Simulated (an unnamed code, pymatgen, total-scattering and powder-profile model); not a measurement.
## Nanoparticles of CoBiS₃: total scattering

Space group P4mm (no. 99), a = 4.2906 Å, c = 5.5804 Å.

```csv
site,atom,x,y,z
1a,Bi,0,0,0.0282
1b,Co,1/2,1/2,0.5955
2c,S,0,1/2,0.7109
1b,S,1/2,1/2,0.2062
```

The structure is made up (other elements in a known structure type) and was relaxed with DFT (PBE) in that symmetry; it need not be stable.

The strongest bulk X-ray lines for comparison, Q = 2π/d in Å⁻¹: 1.126 (001), 1.464 (100), 1.847 (101), 2.071 (110), 2.252 (002), 2.357 (111), 2.686 (102), 2.929 (200), 3.059 (112), 3.463 (211), 3.681 (103), 3.694 (202), 3.974 (212), 4.704 (213).

Particles are cut from the crystal about its first atom and not relaxed, so they need not be stoichiometric, and a nominal size takes in whole layers of atoms alone. The x-ray intensity is calculated by the Debye equation, I(Q) = Σ fi fj sin(Qr)/(Qr), with B = 0.49 Å², in vacuum. Maxima above Q = 0.8 Å⁻¹ and a tenth of the highest that stand out by 2 % of it or more (shoulders and weak bumps aren't listed), 20 at most, are given as Q in Å⁻¹ (height with the highest as 100, FWHM above the lower neighbouring dip in Å⁻¹, a dash where overlap or the end of the range hides it). Those well below the first Bragg line are fringes of the particle's shape; in small particles that line itself broadens and may shift down.

A rod (diameter 6 Å, length along c 24 Å), Bi5Co0S16, 21 atoms:

1.25 (100, 0.35), 2.57 (89, -), 3.44 (76, -), 4.64 (59, -), 5.82 (44, -).

A rod (diameter 9.6 Å, length along c 38.4 Å), Bi35Co28S112, 175 atoms:

0.93 (38, -), 1.14 (82, 0.15), 1.78 (100, -), 2.27 (88, 0.13), 2.51 (76, -), 3.12 (78, -), 3.68 (71, -), 4.68 (61, 0.47), 5.45 (43, -), 6.37 (40, -), 7.40 (33, -).

A rod (diameter 12 Å, length along c 48 Å), Bi45Co32S132, 209 atoms:

1.15 (92, 0.12), 1.79 (100, -), 2.27 (92, 0.11), 2.51 (74, -), 3.11 (78, -), 3.36 (68, -), 3.68 (71, -), 4.68 (62, 0.47), 5.46 (43, -), 6.37 (40, -), 7.40 (33, -), 9.12 (24, -).

Another particle, a sphere, gives: 1.13 (52, 0.27), 1.87 (100, -), 2.96 (69, -), 3.55 (58, -), 4.66 (54, 0.39), 5.40 (35, -), 6.31 (34, -), 7.41 (27, -).

**Question.** How large is it?

Scherrer's relation in Q reads D ≈ 2π × 0.9/ΔQ. The narrowest strong maximum with a readable width, at 1.13 Å⁻¹ with ΔQ = 0.27 Å⁻¹, gives 21 Å. That is rough: merged lines widen a maximum, a width read above overlapping tails runs narrow, and for a sphere the mean column length is 3/4 of the diameter; in other shapes each line measures the size along its own normal. The particle was a sphere (diameter 16 Å), Bi19Co24S64, 107 atoms.

Small-angle scattering of one of these particles (intensity per atom):

```csv
Q (Å⁻¹),I
0.020,1.67e+05
0.024,1.65e+05
0.029,1.63e+05
0.036,1.6e+05
0.043,1.56e+05
0.053,1.5e+05
0.064,1.41e+05
0.078,1.3e+05
0.094,1.15e+05
0.115,9.76e+04
0.139,7.88e+04
0.169,6.08e+04
0.205,4.58e+04
0.249,3.37e+04
0.303,2.27e+04
0.367,1.31e+04
0.446,6.39e+03
0.542,2e+03
0.658,310
0.798,319
0.969,543
1.177,1.1e+03
1.429,773
```

Q: What does the Guinier range give?

ln I against Q² below Q Rg ≈ 1.1 gives Rg = 11.5 Å (from the coordinates, 11.8 Å). It is the rod (diameter 9.6 Å, length along c 38.4 Å).

Measured cost of this study's runs, whether or not they are used above (CoBiS3), all on 4 threads of Arm Neoverse V2, shared host:

| program | run | level | atoms | k-mesh | cutoff | wall time |
| --- | --- | --- | --- | --- | --- | --- |
| pymatgen | X-ray powder pattern | – | – | – | – | 1.1 s |
| unnamed code | cell relaxation | PBE, spin-polarised | 5 | 6×6×6 | 420 eV | 2.4 min |

[Logs are printed without paths, hosts, clocks, repeated set-up lines and the standing remarks that a program may print on its own settings, such as how far it seeks lower states.]

[A formula made up here can match a known compound.]
